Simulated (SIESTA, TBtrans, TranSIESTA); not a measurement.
# Transport through C6 chain between two Ta chains (relaxed at zero bias, lead layers held), part 2 of 5

Which level of theory is enough for the transmission of C6 chain between two Ta chains (relaxed at zero bias, lead layers held)? The current runs along the third cell vector; the first and last atoms are layers of the leads.

SIESTA 5.4.2, TranSIESTA 5.4.2 and TBtrans 5.4.2; PBE, numerical atomic orbitals (DZP), PseudoDojo norm-conserving files converted to PSML; other levels are named step by step (the session's first sound run).

So far. Step 2 (Relaxation with the leads held): The path lists 21 of the run's 22 geometries; the energy of the last one is missing from the table. From the first geometry to the last the energy changes by -2.26 eV. Step 3 (Bulk run of the lead): SIESTA lists orbital radii in bohr. The longest on the lead's atoms, 6.78 bohr, is 3.59 Å, so two such orbitals overlap up to 7.17 Å; the nearest atoms of layers two apart are 12.00 Å apart.

## (4) Self-consistent junction, 0 V, case PBE, DZP

This step: PBE, numerical atomic orbitals (DZP), PseudoDojo norm-conserving files converted to PSML; open system by non-equilibrium Green functions (TranSIESTA 5.4.2).

System of this step: C6 chain between two Ta chains as built, then relaxed. The cell holds 18 atoms: 12 Ta and 6 C. Cell: a = 9.000 Å, b = 9.000 Å, c = 36.261 Å, α = 90.0°, β = 90.0°, γ = 90.0°. Regions: left electrode layer, 4 atoms (4 Ta); scattering region, 10 atoms (4 Ta and 6 C); right electrode layer, 4 atoms (4 Ta). Vacuum lies along a and b. The structure's axis is c.

The scattering region is made self-consistent with the leads attached; the density comes from a contour in the complex plane, and the charge is free to flow in or out.

The input, DEV.fdf:

```
SystemLabel DEV
NumberOfAtoms 18
NumberOfSpecies 2
%block ChemicalSpeciesLabel
  1 73 Ta
  2 6 C
%endblock ChemicalSpeciesLabel
LatticeConstant 1.0 Ang
%block LatticeVectors
  9.000000 0.000000 0.000000
  0.000000 9.000000 0.000000
  0.000000 0.000000 36.261000
%endblock LatticeVectors
AtomicCoordinatesFormat Ang
%block AtomicCoordinatesAndAtomicSpecies
  4.500000 4.500000 1.200000 1
  4.500000 4.500000 3.600000 1
  4.500000 4.500000 6.000000 1
  4.500000 4.500000 8.400000 1
  4.500000 4.500000 10.755240 1
  4.500000 4.500000 12.956132 1
  4.500000 4.500000 14.912199 2
  4.500000 4.500000 16.183285 2
  4.500000 4.500000 17.499808 2
  4.500000 4.500000 18.761199 2
  4.500000 4.500000 20.077736 2
  4.500000 4.500000 21.348830 2
  4.500000 4.500000 23.304830 1
  4.500000 4.500000 25.505713 1
  4.500000 4.500000 27.861000 1
  4.500000 4.500000 30.261000 1
  4.500000 4.500000 32.661000 1
  4.500000 4.500000 35.061000 1
%endblock AtomicCoordinatesAndAtomicSpecies
XC.Functional GGA
XC.Authors PBE
PAO.BasisSize DZP
PAO.EnergyShift 0.01 Ry
PAO.SplitNorm 0.15
Mesh.Cutoff 300 Ry
ElectronicTemperature 300 K
Spin non-polarized
MaxSCFIterations 200
SCF.MustConverge true
SCF.DM.Tolerance 0.002
SCF.H.Tolerance 0.03 eV
TS.SCF.DM.Tolerance 0.0001
TS.SCF.H.Tolerance 2.205e-04 Ry
SCF.Mixer.Method Pulay
SCF.Mixer.Weight 0.1
SCF.Mixer.History 10
WriteMullikenPop 1
%block kgrid.MonkhorstPack
  1 0 0 0.0
  0 1 0 0.0
  0 0 5 0.0
%endblock kgrid.MonkhorstPack
%block TS.Elecs
  Left
  Right
%endblock TS.Elecs
%block TS.Elec.Left
  HS ELEC.TSHS
  DM-init bulk
  chemical-potential Left
  semi-inf-direction -A3
  electrode-position 1
  bulk true
  Eta 0.0001 eV
  Out-of-core true
  tbt.Out-of-core false
%endblock TS.Elec.Left
%block TS.Elec.Right
  HS ELEC.TSHS
  DM-init bulk
  chemical-potential Right
  semi-inf-direction +A3
  electrode-position end -1
  bulk true
  Eta 0.0001 eV
  Out-of-core true
  tbt.Out-of-core false
%endblock TS.Elec.Right
%block TS.ChemPots
  Left
  Right
%endblock TS.ChemPots
%block TS.ChemPot.Left
  mu V/2
  contour.eq
    begin
      C-Left
      T-Left
    end
%endblock TS.ChemPot.Left
%block TS.Contour.C-Left
  part circle
  from -90.0 eV + V/2 to -10 kT + V/2
  points 40
  method g-legendre
%endblock TS.Contour.C-Left
%block TS.Contour.T-Left
  part tail
  from prev to inf
  points 10
  method g-fermi
%endblock TS.Contour.T-Left
%block TS.ChemPot.Right
  mu -V/2
  contour.eq
    begin
      C-Right
      T-Right
    end
%endblock TS.ChemPot.Right
%block TS.Contour.C-Right
  part circle
  from -90.0 eV - V/2 to -10 kT - V/2
  points 40
  method g-legendre
%endblock TS.Contour.C-Right
%block TS.Contour.T-Right
  part tail
  from prev to inf
  points 10
  method g-fermi
%endblock TS.Contour.T-Right
TS.Elecs.Neglect.Principal true
TS.Contours.Eq.Pole 2.5 eV
%block TS.Contours.nEq
  neq
%endblock TS.Contours.nEq
%block TS.Contour.nEq.neq
  part line
  from -|V|/2 - 5 kT to |V|/2 + 5 kT
  delta 0.02 eV
  method mid-rule
%endblock TS.Contour.nEq.neq
SaveElectrostaticPotential true
DM.UseSaveDM true
SolutionMethod transiesta
TS.Voltage 0 eV
TS.SCF.dQ.Converge false
TS.Contours.nEq.Eta 0.005 eV
```

Run with:

```sh
$ OMP_NUM_THREADS=1 mpirun -n 4 siesta DEV.fdf > dzp.scf0.out
```

What it wrote:

```text
[set-up: chosen lines alone; mixer, timer, moment and ruler lines and repeats of a warning are left out throughout]
                           *  WELCOME TO SIESTA  *
reinit: Reading from file DEV.fdf
reinit: System Label: DEV
Semicore shell(s) with  8 electrons included in the valence for Ta
# WARNING: This information might be incomplete!
siesta: System type = chain
initatomlists: Number of atoms, orbitals, and projectors:     18   306   432
redata: Spin configuration                          = none
redata: Mesh Cutoff                                 =   300.0000 Ry
redata: Max. number of SCF Iter                     =      200
Total number of electrons:   180.000000
siesta: k-grid: Number of k-points = 3
ts: Voltage                                         =    0.0000 Volts
ts: Electronic temperature                          =  300.000000 K
ts: Solution method                                 =    BTD
ts:           >> Electrodes <<
ts: >> Left
ts:   Semi-infinite direction for electrode         = negative wrt. E3
ts:   Chemical shift                                =    0.000000 eV
ts:   Electronic temperature                        =  300.000000 K
ts:   Bulk H, S in electrode region                 =    T
ts: >> Right
ts:   Semi-infinite direction for electrode         = positive wrt. E3
ts:   Chemical shift                                =    0.000000 eV
ts:   Electronic temperature                        =  300.000000 K
ts:   Bulk H, S in electrode region                 =    T
ts:            >> Residual contour <<
ts:    Number of poles                              =   16
ts:          >> Equilibrium contour <<
 Left principal cell is perfect!
 Right principal cell is perfect!
Attempting to read DM, EDM from TSDE file... Failed...
Attempting to read DM from file... Failed...
transiesta: Initialization run using siesta
InitMesh: MESH = 96 x 96 x 384 = 3538944
InitMesh: Mesh cutoff (required, used) =   300.000   309.945 Ry
[...]
iscf     Eharris(eV)        E_KS(eV)     FreeEng(eV)     dDmax    Ef(eV) dHmax(eV)
   scf:    1   -21555.921462   -21957.330072   -21957.485256  1.944620 -1.843313 86.020944
   scf:    2   -16347.107133   -20472.054923   -20472.067347  1.821366 -0.728889219.680073
   scf:    3   -21173.019427   -22047.595099   -22047.622846  1.862251 -2.485982 43.904103
   scf:    4   -21949.191389   -22116.201838   -22116.315365  0.957534 -2.012644 30.568776
   scf:    5   -21968.821453   -22110.167689   -22110.275674  0.783132 -2.544709 32.764715
   scf:    6   -22122.294023   -22147.758461   -22147.867108  0.518708 -2.420534 10.211869
   scf:    7   -21972.532070   -22099.506362   -22099.632482  0.609215 -2.620581 36.633925
   scf:    8   -22131.951891   -22120.329214   -22120.447456  0.360586 -2.825981 26.173386
   scf:    9   -22151.024756   -22142.791513   -22142.896693  0.245416 -2.898803 10.926132
   scf:   10   -22000.123726   -22110.488194   -22110.620261  0.695971 -2.848734 32.627662
   scf:   11   -22164.074784   -22150.533387   -22150.678183  0.391626 -2.947269  6.955086
   scf:   12   -22140.987633   -22146.673046   -22146.820439  0.136179 -2.971476 12.884392
   scf:   13   -22139.193099   -22150.558968   -22150.665969  0.366369 -3.063891  7.083191
   scf:   14   -22153.386784   -22152.701142   -22152.811893  0.106110 -3.088163  1.689446
   scf:   15   -22151.394023   -22152.202806   -22152.294217  0.048905 -3.151319  3.445595
   scf:   16   -22152.880212   -22152.870437   -22152.973054  0.060904 -3.138146  0.518899
   scf:   17   -22152.861083   -22152.877189   -22152.979042  0.012746 -3.141031  0.447618
   scf:   18   -22152.857444   -22152.874717   -22152.974275  0.010591 -3.135849  0.756511
   scf:   19   -22152.887626   -22152.889947   -22152.989451  0.011570 -3.138149  0.140740
   scf:   20   -22152.892124   -22152.891742   -22152.990763  0.002883 -3.138870  0.095812
   scf:   21   -22152.890960   -22152.891713   -22152.990411  0.002541 -3.136635  0.157192
   scf:   22   -22152.892833   -22152.892536   -22152.991196  0.001706 -3.135734  0.051621
   scf:   23   -22152.892535   -22152.892603   -22152.991310  0.000844 -3.135347  0.028057
SCF Convergence by DM+H criterion
max |DM_out - DM_in|         :     0.0008438772
max |H_out - H_in|      (eV) :     0.0280567148
SCF cycle converged after 23 iterations
[...]
*  WELCOME TO TRANSIESTA  *
[...]
transiesta: Initializing bulk DM in electrodes.
[...]
transiesta: Charge distribution, target =    180.00000
Total charge                  [Q]  :    180.01068
Device                        [D]  :     74.79116
Left                          [E1] :    50.55155
Left                 / device [C1] :     1.33403
Right                         [E2] :    50.55155
Right                / device [C2] :     1.33395
Other                         [O]  :      1.44845
Excess charge                [dQ]  :  1.06842E-02
ts-q:         D        E1        C1        E2        C2         dQ
[... further lines left out ...]
ts-q:    76.013    50.552     1.130    50.552     1.132  0.826E+00
ts-scf:    5   -26916.636187   -26915.872471   -26915.872471  0.156234 -3.135347  6.432496
ts-q:    75.852    50.552     1.132    50.552     1.135  0.671E+00
ts-scf:    6   -26916.452549   -26916.066477   -26916.066477  0.025502 -3.135347  5.027785
ts-q:    75.308    50.552     1.142    50.552     1.142  0.144E+00
ts-scf:    7   -26915.317885   -26915.814074   -26915.814074  0.068786 -3.135347  1.009463
ts-q:    75.275    50.552     1.167    50.552     1.168  0.161E+00
ts-scf:    8   -26918.986597   -26917.406780   -26917.406780  0.019554 -3.135347  0.803496
ts-q:    75.107    50.552     1.174    50.552     1.174  0.641E-02
ts-scf:    9   -26917.486047   -26917.461824   -26917.461824  0.019817 -3.135347  0.395753
ts-q:    75.026    50.552     1.180    50.552     1.180 -0.626E-01
ts-scf:   10   -26917.735079   -26917.606102   -26917.606102  0.010461 -3.135347  1.006672
ts-q:    75.215    50.552     1.181    50.552     1.180  0.127E+00
ts-scf:   11   -26918.151408   -26917.946479   -26917.946479  0.029937 -3.135347  0.639711
ts-q:    75.196    50.552     1.182    50.552     1.182  0.111E+00
ts-scf:   12   -26918.036098   -26917.989302   -26917.989302  0.003560 -3.135347  0.494930
ts-q:    75.137    50.552     1.181    50.552     1.182  0.521E-01
ts-scf:   13   -26917.716230   -26917.850796   -26917.850796  0.008610 -3.135347  0.004428
ts-q:    75.138    50.552     1.181    50.552     1.182  0.530E-01
ts-scf:   14   -26917.834851   -26917.842899   -26917.842899  0.000327 -3.135347  0.010323
ts-q:    75.138    50.552     1.181    50.552     1.182  0.526E-01
ts-scf:   15   -26917.790379   -26917.816610   -26917.816610  0.000471 -3.135347  0.004886
ts-q:    75.138    50.552     1.181    50.552     1.182  0.525E-01
ts-scf:   16   -26917.812860   -26917.814724   -26917.814724  0.000083 -3.135347  0.002515
SCF Convergence by DM+H criterion
max |DM_out - DM_in|         :     0.0000832166
max |H_out - H_in|      (eV) :     0.0025148663
     Q(TS) - Q(dev)          :     0.0524854347
SCF cycle converged after 16 iterations
[...]
siesta: E_KS(eV) =           -22154.6158
[...]
Max    4.208401    constrained
[...]
Max    4.208401    constrained
[...]
transiesta: Charge distribution, target =    180.00000
Total charge                  [Q]  :    180.05249
Device                        [D]  :     75.13805
Left                          [E1] :    50.55155
Left                 / device [C1] :     1.18138
Right                         [E2] :    50.55155
Right                / device [C2] :     1.18151
Other                         [O]  :      1.44845
Excess charge                [dQ]  :  5.24854E-02
[...]
siesta: Final energy (eV):
siesta:  Band Struct. =   -4966.922437
siesta:       Kinetic =    6314.009132
siesta:       Hartree =   16130.415887
siesta:         Edftu =       0.000000
siesta:       Eso     =       0.000000
siesta:    Ext. field =       0.000000
siesta:         Exch. =   -4803.313188
siesta:         Corr. =    -344.520220
siesta:     Bulk bias =       0.000000
siesta:   Exch.-corr. =   -5147.833409
siesta:  Ion-electron =  -39878.516617
siesta:       Ion-ion =     427.309249
siesta:       Ekinion =       0.000000
siesta: D3 dispersion =       0.000000
siesta:         Total =  -22154.615759
ts:         E-dN  =       0.000000
ts:     Band Stru =   -1852.449546
ts:       Kinetic =    2555.468319
ts:      Ion-elec =  -40883.174770
ts:         Total =  -26917.814724
siesta:         Fermi =      -3.135347
siesta: Atomic forces (eV/Ang):
siesta:      1    0.000000    0.000000   -0.006386
siesta:      2   -0.000000    0.000000   -0.027313
siesta:      3   -0.000000   -0.000000    0.674872
siesta:      4   -0.000000   -0.000000    1.250468
siesta:      5   -0.000000    0.000000   -4.208401
siesta:      6    0.000000    0.000000    0.117415
siesta:      7    0.000000    0.000000    0.060846
siesta:      8    0.000000   -0.000000   -0.085672
siesta:      9   -0.000000   -0.000000    0.075986
siesta:     10    0.000000    0.000000   -0.074839
siesta:     11   -0.000000   -0.000000    0.085428
siesta:     12   -0.000000    0.000000   -0.062880
siesta:     13   -0.000000    0.000000   -0.115486
siesta:     14    0.000000    0.000000    4.206468
siesta:     15    0.000000    0.000000   -1.248970
siesta:     16   -0.000000   -0.000000   -0.674874
siesta:     17    0.000000   -0.000000    0.027066
siesta:     18   -0.000000   -0.000000    0.006206
siesta: ----------------------------------------
siesta:    Tot    0.000000    0.000000   -0.000067
[...]
WARNING: BASIS_ENTHALPY and BASIS_HARRIS_ENTHALPY files are deprecated. They will be removed in future releases.
[...]
Mulliken Atomic Populations:
Atom #   charge [q] valence [e]  Species
     1     0.000003   12.999997  Ta
     2     0.000003   12.999997  Ta
     3    -0.005932   13.005932  Ta
     4     0.139461   12.860539  Ta
     5    -0.179779   13.179779  Ta
     6     0.255422   12.744578  Ta
     7    -0.218941    4.218941  C
     8     0.016774    3.983226  C
     9    -0.033295    4.033295  C
    10    -0.033310    4.033310  C
    11     0.016758    3.983242  C
    12    -0.218930    4.218930  C
    13     0.255454   12.744546  Ta
    14    -0.179645   13.179645  Ta
    15     0.139400   12.860600  Ta
    16    -0.005924   13.005924  Ta
    17    -0.000003   13.000003  Ta
    18    -0.000003   13.000003  Ta
--------------------
 Total    -0.052485
[...]
dhscf: Vacuum level (max, mean) =    1.040898    0.264771 eV
[...]
Job completed
Job completed
```

The job ended after 41 s (4 MPI ranks of Arm Neoverse V1, shared host; peak memory 1.2 GiB).

Numbers from this step:

```yaml
orbitals: 306
excess_charge_of_the_open_region: 0.0525 e
```

The open region is not held to a fixed charge; it ends 0.052 electron over neutrality, which can shift levels.

(Part 2 of 5 ends here.)

[Logs are printed without paths, hosts, clocks, repeated set-up lines and the standing remarks that a program may print on its own settings, such as how far it seeks lower states.]

[Hosts, paths, dates, database ids (printed as entryN), source tags and the programs' standing remarks are cut or masked in the printed files.]

[The hand estimate by Mott's formula is printed only where it lies within 25 % of the full integral.]
